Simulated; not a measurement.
# Stack of Sc2CF2 MXene under Ta2CO2 MXene, upper layer turned by 180° in a perpendicular field

Wanted: the out-of-plane response of the stack of Sc2CF2 MXene under Ta2CO2 MXene, upper layer turned by 180°. A positive field points along +c.

Main program and level: unnamed code; plane-wave DFT, PBE-D3(BJ), built-in PAW.

This is a report of a sequence of runs, with most program output left out.

### 1. The structure

The cell holds 10 atoms: 2 F, 2 Sc, 2 C, 2 O and 2 Ta. Its edges and angles: a = 3.226 Å, b = 3.226 Å, c = 55.235 Å, α = 90.0°, β = 90.0°, γ = 120.0°. Regions: layer 1: Sc2CF2 MXene, 5 atoms (2 F, 2 Sc and 1 C); layer 2: Ta2CO2 MXene, 5 atoms (2 O, 2 Ta and 1 C). Vacuum lies along c.

### 2. Relaxation

The starting cell is a guess, so the in-plane lattice and the atoms are relaxed first, with the slab cut off from its images along the normal.

The input, input.yaml:

```yaml
crystal:
  lattice:
    - [3.22608, 0.0, 0.0]
    - [-1.61304, 2.7938672346, 0.0]
    - [0.0, 0.0, 55.2354256482]
  atoms:
    - { symbol: F, position: [0.3333333333, 0.6666666667, 0.3901481657] }
    - { symbol: Sc, position: [0.6666666667, 0.3333333333, 0.4077084504] }
    - { symbol: C, position: [0.0, 0.0, 0.4307539] }
    - { symbol: Sc, position: [0.3333333333, 0.6666666667, 0.4537993496] }
    - { symbol: F, position: [0.6666666667, 0.3333333333, 0.4713596343] }
    - { symbol: O, position: [0.0, 0.0, 0.5220517393] }
    - { symbol: Ta, position: [0.6666666667, 0.3333333333, 0.5429063372] }
    - { symbol: C, position: [0.3333333333, 0.6666666667, 0.5659517868] }
    - { symbol: Ta, position: [0.0, 0.0, 0.5889972364] }
    - { symbol: O, position: [0.6666666667, 0.3333333333, 0.6098518343] }
  periodic: [true, true, false]
kpoints:
  mp_grid: { grid: [12, 12, 1] }
hamiltonian:
  xc: pbe
  dispersion: d3bj
scf:
  occupations: { method: fermi_dirac, width: 0.05 }
  convergence: { dr2_threshold: 1.0e-09 }
relax:
  f_tol: 0.004
  max_steps: 90
  cell: {}
output:
  write_potential: true
  write_density: true
  volumetric_format: npy
```

Launch:

```sh
$ dft run input.yaml --threads 4 --pin off --max-ram 6144MiB --backend cpu --events-out ev --progress --plain --runs-dir out
```

Run time: 2.4 min. Hardware: 4 threads of Arm Neoverse V2, shared host; peak memory 1.2 GiB.

Step by step:

```
step  energy less that of the first step (eV)  largest force component (eV/Å)  volume (Å³)
   1                                   0.0000                          1.7796       497.85
   2                                  -0.5874                          1.3623       482.81
   3                                  -0.6485                          0.4462       469.92
   4                                  -0.6989                          0.3555       480.31
   5                                  -0.7050                          0.0780       481.02
   6                                  -0.7053                          0.0220       480.89
   7                                  -0.7053                          0.0023       480.91
  8*                                  -0.6946                          0.0020       480.91
   9                                  -0.6950                          0.0011       480.51
 10*                                  -0.6947                          0.0011       480.51
```

Relaxation steps marked * repeat the geometry before them on a plane-wave basis chosen anew for their cell, so energy and pressure can jump there.

The run keeps the 6 symmetry operations that it works with, so distortions that break them were not tested.

```
cell as run  before  after  change
      a (Å)   3.226  3.169  -1.8 %
      b (Å)   3.226  3.169  -1.8 %
```

The atoms that moved most (Å, along periodic axes as changes of fractional coordinates times the final cell, across vacuum about the mean position):

```
atom     dx     dy      dz  length
  F5  0.000  0.000   0.382   0.382
 O10  0.000  0.000  -0.317   0.317
 Ta9  0.000  0.000  -0.226   0.226
 Sc4  0.000  0.000   0.195   0.195
  C3  0.000  0.000   0.186   0.186
  C8  0.000  0.000  -0.184   0.184
 Sc2  0.000  0.000   0.181   0.181
 Ta7  0.000  0.000  -0.141   0.141
```

This step gave:

* energy at zero smearing: -27402.0379 eV

The lattice constant a goes from 3.226 to 3.169 Å.

### 3. Single point, field 0

A sawtooth potential applies the field, turning back in the middle of the vacuum. With the dipole correction the typed value is the field outside the slab. The induced dipole is small, so the SCF threshold is tight.

The cell differs from the one that the last finished run ended in (c 55.235 → 29.846 Å).

The input, input.yaml:

```yaml
crystal:
  lattice:
    - [3.1693932652, 0.0, 0.0]
    - [-1.5846966326, 2.7447750822, 0.0]
    - [0.0, 0.0, 29.8463631427]
  atoms:
    - { symbol: F, position: [0.3333333333, 0.6666666667, 0.3015442772] }
    - { symbol: Sc, position: [0.6666666667, 0.3333333333, 0.3410305584] }
    - { symbol: C, position: [0.0, 0.0, 0.3838562839] }
    - { symbol: Sc, position: [0.3333333333, 0.6666666667, 0.4268212353] }
    - { symbol: F, position: [0.6666666667, 0.3333333333, 0.4655632085] }
    - { symbol: O, position: [0.0, 0.0, 0.5450066034] }
    - { symbol: Ta, position: [0.6666666667, 0.3333333333, 0.5804585003] }
    - { symbol: C, position: [0.3333333333, 0.6666666667, 0.6216676802] }
    - { symbol: Ta, position: [0.0, 0.0, 0.6629233834] }
    - { symbol: O, position: [0.6666666667, 0.3333333333, 0.6984557228] }
kpoints:
  mp_grid: { grid: [18, 18, 1] }
  band_path:
    path: [[0, 0, 0], [0.5, 0, 0], [0.33333333, 0.33333333, 0], [0, 0, 0]]
    npoints: 16
hamiltonian:
  xc: pbe
  dispersion: d3bj
scf:
  occupations: { method: fermi_dirac, width: 0.05 }
  convergence: { dr2_threshold: 1.0e-10 }
efield:
  axis: 3
  dipole_correction: true
  ramp_position: 0.97
  ramp_width: 0.06
  amplitude: 0
output:
  dos: { projected: true, e_range: [-6, 5] }
  bader: true
  write_potential: true
  write_density: true
  volumetric_format: npy
  elf: true
```

Wall time 47 s (4 threads); peak memory 1 GiB; 3.1 min of CPU time.

This step gave:

| Item | Value |
| --- | --- |
| energy at zero smearing | -27402.0391 eV |
| work function, upper face | 5.411 eV |
| work function, lower face | 5.010 eV |
| dipole along the normal | -0.01925 e·Å |
| step between the vacuum levels | 0.4004 eV |

Running mean over a fixed 2.5 Å (it still follows the layers) of the planar mean; the ramp of the sawtooth is left out. The electron's electrostatic potential energy less the Fermi level by z:

z (Å), electron's electrostatic potential energy less the Fermi level (eV) and a bar from the least value:
```
        4        5.0 #############################
        5        5.0 #############################
        6        5.0 #############################
        7        4.9 #############################
        8        1.9 ########################
        9       -4.0 ###############
       10       -8.2 ########
       11       -8.1 ########
       12       -8.2 ########
       13       -8.1 ########
       14       -3.5 ################
       15        0.1 #####################
       16       -4.6 ##############
       17      -11.8 ##
       18      -13.1 
       19      -13.1 
       20      -12.2 ##
       21       -5.5 ############
       22        2.4 #########################
       23        5.3 ##############################
       24        5.4 ##############################
       25        5.4 ##############################
       26        5.4 ##############################
```

The density of states has structure finer than the step of the table below, so its rows give means over 0.2 eV, whole bins alone (the curve runs from -6 to 1.99 eV). Peaks (eV: height): -5.92: 38.2, -5.81: 31.5, -5.61: 12.3, -5.39: 11.6, -1.37: 30.8, 1.69: 8.36, 1.97: 9.33.

Table of density of states by energy, zero at the Fermi level; means over each step:

```
energy (eV)  density of states (states/eV a cell)
       -5.8                                  23.1
       -5.6                                  7.64
       -5.4                                  6.85
       -5.2                                  3.58
       -5.0                                  4.71
       -4.8                                  5.98
       -4.6                                  3.14
       -4.4                                  2.06
       -4.2                                  4.69
       -4.0                                  3.15
       -3.8                                  2.05
       -3.6                                  2.59
       -3.4                                  2.82
       -3.2                                  3.62
       -3.0                                  2.39
       -2.8                                  1.12
       -2.6                                  2.26
       -2.4                                  3.35
       -2.2                                  2.28
       -2.0                                  1.09
       -1.8                                  1.95
       -1.6                                  3.23
       -1.4                                  11.0
       -1.2                                  2.62
       -1.0                                  2.50
       -0.8                                  2.99
       -0.6                                  4.66
       -0.4                                  3.37
       -0.2                                  1.94
        0.0                                  1.15
        0.2                                 0.940
        0.4                                  1.10
        0.6                                  1.27
        0.8                                  1.80
        1.0                                  2.54
        1.2                                  2.34
        1.4                                  2.28
        1.6                                  3.27
        1.8                                  4.86
```

Projected DOS per atom over height of the atomic layer and energy from the Fermi level. Layers: F Sc C Sc F O Ta C Ta O from below.

Values in states/eV, 22 rows by 10 columns, each cell a mean:
```
0.0 0.6 0.1 0.6 0.0 0.1 1.8 0.2 1.8 0.1
0.0 0.4 0.0 0.4 0.0 0.1 0.6 0.1 0.6 0.1
0.0 0.4 0.0 0.4 0.0 0.1 0.6 0.2 0.6 0.1
0.0 0.1 0.0 0.1 0.0 0.1 0.5 0.1 0.5 0.1
0.0 0.0 0.0 0.0 0.0 0.1 0.4 0.1 0.4 0.1
0.0 0.1 0.2 0.1 0.0 0.1 0.3 0.1 0.3 0.1
0.0 0.4 1.0 0.4 0.0 0.1 0.5 0.1 0.5 0.1
0.0 0.4 1.1 0.4 0.0 0.2 0.6 0.1 0.6 0.2
0.0 0.3 0.7 0.3 0.0 0.2 0.4 0.1 0.4 0.2
0.1 1.1 3.2 1.0 0.1 0.2 0.2 0.0 0.2 0.2
0.1 0.4 1.1 0.4 0.1 0.0 0.0 0.0 0.0 0.0
0.1 0.4 1.2 0.4 0.1 0.0 0.0 0.0 0.0 0.0
0.1 0.2 0.9 0.2 0.1 0.3 0.1 0.4 0.1 0.3
0.0 0.0 0.0 0.0 0.0 0.4 0.1 0.6 0.1 0.5
0.0 0.0 0.0 0.0 0.0 0.8 0.3 1.0 0.2 0.8
0.0 0.0 0.0 0.0 0.0 0.5 0.3 0.8 0.3 0.6
0.0 0.0 0.0 0.0 0.0 0.9 0.4 0.8 0.5 0.9
0.0 0.0 0.0 0.0 0.0 0.7 0.3 0.6 0.3 0.7
0.0 0.0 0.0 0.0 0.1 1.7 0.4 0.5 0.4 1.7
0.0 0.0 0.0 0.0 0.1 1.3 0.5 0.5 0.5 1.4
0.3 0.0 0.0 0.0 0.6 1.5 1.0 0.9 1.0 1.6
8.9 0.6 0.2 0.4 5.6 1.6 1.1 0.7 1.0 1.6
```
Columns: height of the atomic layer (Å) from 9 to 20.8 (not evenly spaced); rows upwards: energy from the Fermi level (eV) from -5.96 to 1.96.

The electronic bands at the labelled points (eV, zero at the Fermi level):

```
  point  band 38  band 39  band 40  band 41  band 42  band 43  band 44  band 45
      Γ    -1.84    -0.63    -0.63    -0.08    -0.08     0.36     1.77     1.77
halfway    -1.64    -1.53    -1.12    -0.36     0.98     1.49     1.52     2.07
      M    -2.59    -1.59    -1.34    -0.49     0.73     1.66     2.48     2.80
halfway    -2.47    -1.36    -1.32    -0.57     1.69     1.74     1.76     2.70
      K    -2.10    -2.10    -1.37     0.56     1.08     1.09     2.76     3.10
halfway    -1.75    -1.51    -0.82    -0.44     0.32     2.20     2.30     2.35
      Γ    -1.84    -0.63    -0.63    -0.08    -0.08     0.36     1.77     1.77
```

Electrostatic potential energy in the ca plane at fractional y = 0.333, with atoms of Sc and F and Ta and O within 0.2 Å of it. With pseudopotentials it is smooth inside the atoms' cores, unlike the true potential.

Ten even steps from '0' (-53 eV) to '9' (8 eV), each cell a mean:
```
65689998888899999975345788888878999999999999
10268999984248999862002689888424899999999999
00058999972127999850001589997202799999999999
20268999985349999862003689888535999999999999
66689998888899999986446888878889999999999999
88899987778999999988888888766789999999999999
99999887678999999998888887656789999999999999
88899988778999999988778888766789999999999999
```
Columns run along c (16.0 Å, from fractional 0.33 to 0.87 of the cell; values clipped at the 3rd and 97th percentile), rows up along a (3.2 Å). Atoms in or near the plane, at fractional coordinates: Sc at (0.34, 0.67), F at (0.47, 0.67), Ta at (0.58, 0.67), O at (0.70, 0.67).

Valence density in the ca plane at fractional y = 0.333, with atoms of Sc and F and Ta and O within 0.2 Å of it. It is the smooth field of the valence electrons, not physical close to the nuclei.

Ten steps, logarithmic in the rise over the least value, from '0' (0 e/Å³) to '9' (12 e/Å³), each cell a mean:
```
11355422221124432001124654322223444210000000
02688742111247874100147776422224677420000000
03788742111258984100147777421124788520000000
02578632111247863100136776422224676410000000
11344322222223431001224554332223343210000000
22212233333321110001232223333333221000000000
23211233333321000012332223333444211000000000
22222223322221110001233333333333221100000000
```
Columns run along c (16.0 Å, from fractional 0.29 to 0.83 of the cell), rows up along a (3.2 Å). Atoms in or near the plane, at fractional coordinates: Sc at (0.34, 0.67), F at (0.47, 0.67), Ta at (0.58, 0.67), O at (0.70, 0.67).

ELF in the ca plane at fractional y = 0.333, with atoms of Sc and F and Ta and O within 0.2 Å of it. It is the smooth field of the valence electrons, not physical close to the nuclei.

Values, 5 rows by 16 columns, each cell a mean:
```
0.01 0.07 0.25 0.53 0.29 0.16 0.47 0.65 0.08 0.23 0.57 0.33 0.22 0.52 0.73 0.23
0.00 0.01 0.43 0.46 0.19 0.12 0.65 0.72 0.11 0.34 0.42 0.36 0.19 0.62 0.73 0.36
0.01 0.08 0.26 0.53 0.28 0.15 0.47 0.65 0.07 0.23 0.57 0.34 0.22 0.52 0.72 0.23
0.03 0.34 0.31 0.21 0.66 0.25 0.12 0.13 0.18 0.46 0.21 0.55 0.28 0.20 0.20 0.03
0.03 0.35 0.31 0.21 0.67 0.25 0.10 0.11 0.19 0.48 0.20 0.56 0.29 0.20 0.18 0.03
```
Columns run along c (16.0 Å, from fractional 0.24 to 0.77 of the cell), rows up along a (3.2 Å). Atoms in or near the plane, at fractional coordinates: Sc at (0.34, 0.67), F at (0.47, 0.67), Ta at (0.58, 0.67), O at (0.70, 0.67).

The work function of the upper face is 5.41 eV.

### 4. Single point, field 0.05 V/Å

input.yaml: that of step 3 with these lines changed.

```diff
@@ -32,6 +32,4 @@
   ramp_width: 0.06
-  amplitude: 0
+  amplitude: 0.05
 output:
-  dos: { projected: true, e_range: [-6, 5] }
-  bader: true
   write_potential: true
@@ -39,2 +37 @@
   volumetric_format: npy
-  elf: true
```

Elapsed: 30 s, on 4 threads; peak memory 0.99 GiB.

The dipole is 0.00992 e·Å, 0.0292 e·Å from its value without field.

### 5. Atoms held, field -0.05 V/Å

input.yaml: that of step 4 with these lines changed.

```diff
@@ -32,3 +32,3 @@
   ramp_width: 0.06
-  amplitude: 0.05
+  amplitude: -0.05
 output:
```

The job ended after 30 s (4 threads; peak memory 0.99 GiB).

The dipole is -0.0485 e·Å, -0.0293 e·Å from its value without field.

### 6. Atoms held, field 0.1 V/Å

input.yaml: that of step 5 with these lines changed.

```diff
@@ -32,3 +32,3 @@
   ramp_width: 0.06
-  amplitude: -0.05
+  amplitude: 0.1
 output:
```

Run time: 31 s. Hardware: 4 threads; peak memory 0.99 GiB.

The dipole is 0.0390 e·Å, 0.0582 e·Å from its value without field.

### 7. Atoms held, field 0.2 V/Å

input.yaml: that of step 6 with these lines changed.

```diff
@@ -32,3 +32,3 @@
   ramp_width: 0.06
-  amplitude: 0.1
+  amplitude: 0.2
 output:
```

Run time: 31 s. Hardware: 4 threads; peak memory 0.99 GiB; 2 min of CPU time.

The dipole is 0.0964 e·Å, 0.116 e·Å from its value without field.

### 8. Single point, field 0.3 V/Å

input.yaml: that of step 7 with these lines changed.

```diff
@@ -32,4 +32,6 @@
   ramp_width: 0.06
-  amplitude: 0.2
+  amplitude: 0.3
 output:
+  dos: { projected: true, e_range: [-6, 5] }
+  bader: true
   write_potential: true
@@ -37 +39,2 @@
   volumetric_format: npy
+  elf: true
```

The job ended after 56 s (4 threads; peak memory 1 GiB; 3.7 min of CPU time).

The dipole is 0.152 e·Å, 0.171 e·Å from its value without field.

### 9. Response, atoms held

This step: plane-wave DFT, PBE-D3(BJ), built-in PAW; response to a field along the normal, atoms held.

The dipoles give the slope, and the difference of two potentials shows where the field is screened.

This step gave:

| Property | Result |
| --- | --- |
| equivalent conductor thickness p/(ε₀AE) | 12.13 Å |
| distance between the outer atoms | 11.85 Å |

Dipole of the cell against applied field:

```
applied field (V/Å)  dipole of the cell (e·Å)
             -0.050                   -0.0485
              0.000                   -0.0192
              0.050                   0.00992
              0.100                    0.0390
              0.200                    0.0964
              0.300                     0.152
```

Local field over the applied field, running mean. From the potentials at -0.05 and 0.05 V/Å; running mean over 2.5 Å. The local field over applied field by z:

```
z (Å)  local field over applied field
    5                           1.000
    6                           0.995
    7                           0.947
    8                           0.743
    9                           0.470
   10                           0.228
   11                          0.0782
   12                         0.00826
   13                          0.0173
   14                          0.0570
   15                          0.0662
   16                          0.0451
   17                          0.0150
   18                         0.00471
   19                          0.0283
   20                           0.116
   21                           0.375
   22                           0.717
   23                           0.946
   24                           0.995
   25                           1.000
```

The induced electron density oscillates, so the rows of the table below give means over windows of 1 Å about each position, cut where the curve ends. Its maxima inside the range that stand out by 2 % of the span (Å: e/Å³ per V/Å): 8.4: 0.00322, 9.1: 0.00163, 10.1: 0.00173, 11.5: 9.8e-4, 14.0: -2.9e-5, 15.7: 4.0e-4, 16.6: 4.0e-4, 18.1: 3.1e-4, 20.0: -1.2e-4, 20.9: -0.00159. Its minima: 9.0: 0.0012, 9.6: 6.2e-5, 11.0: 3.1e-4, 12.7: -4.4e-4, 14.5: -3.2e-4, 16.3: 1.5e-4, 17.5: -1.5e-4, 19.1: -5.2e-4, 20.6: -0.00199, 21.5: -0.00368.

Electrons, planar mean, per unit field. Induced electron density against z; means over each step:

z (Å), induced electron density (e/Å³ per V/Å) and a bar from the least value:
```
        5    0.00000 ################
        6    0.00002 ################
        7    0.00029 ##################
        8    0.00209 ##############################
        9    0.00141 #########################
       10    0.00106 #######################
       11    0.00066 ####################
       12    0.00002 ################
       13   -0.00026 ##############
       14   -0.00017 ###############
       15   -0.00001 ################
       16    0.00030 ##################
       17    0.00007 ################
       18    0.00010 #################
       19   -0.00036 #############
       20   -0.00041 #############
       21   -0.00235 
       22   -0.00214 #
       23   -0.00029 ##############
       24   -0.00002 ################
       25    0.00000 ################
```

By hand: between -0.05 and 0.05 V/Å the dipole changes by 0.05844 e·Å, a slope of 0.5844 e·Å²/V. A perfect conductor of thickness t has p = ε₀AEt, so t = 180.95 × 0.5844 / 8.699 = 12.16 Å (e/ε₀ = 180.95 V·Å, A in Å²).

The induced dipole is that of a conductor 12.13 Å thick.

[end of part 1 of 2]

[Logs are printed without paths, hosts, clocks, repeated set-up lines and the standing remarks that a program may print on its own settings, such as how far it seeks lower states.]

[Hosts, paths, dates, database ids (printed as entryN), source tags and the programs' standing remarks are cut or masked in the printed files.]

[Maps of the electrostatic potential energy from the program leave out the sawtooth potential of an applied field or a dipole correction, so their vacuum need not be flat; planar profiles and work functions include it.]
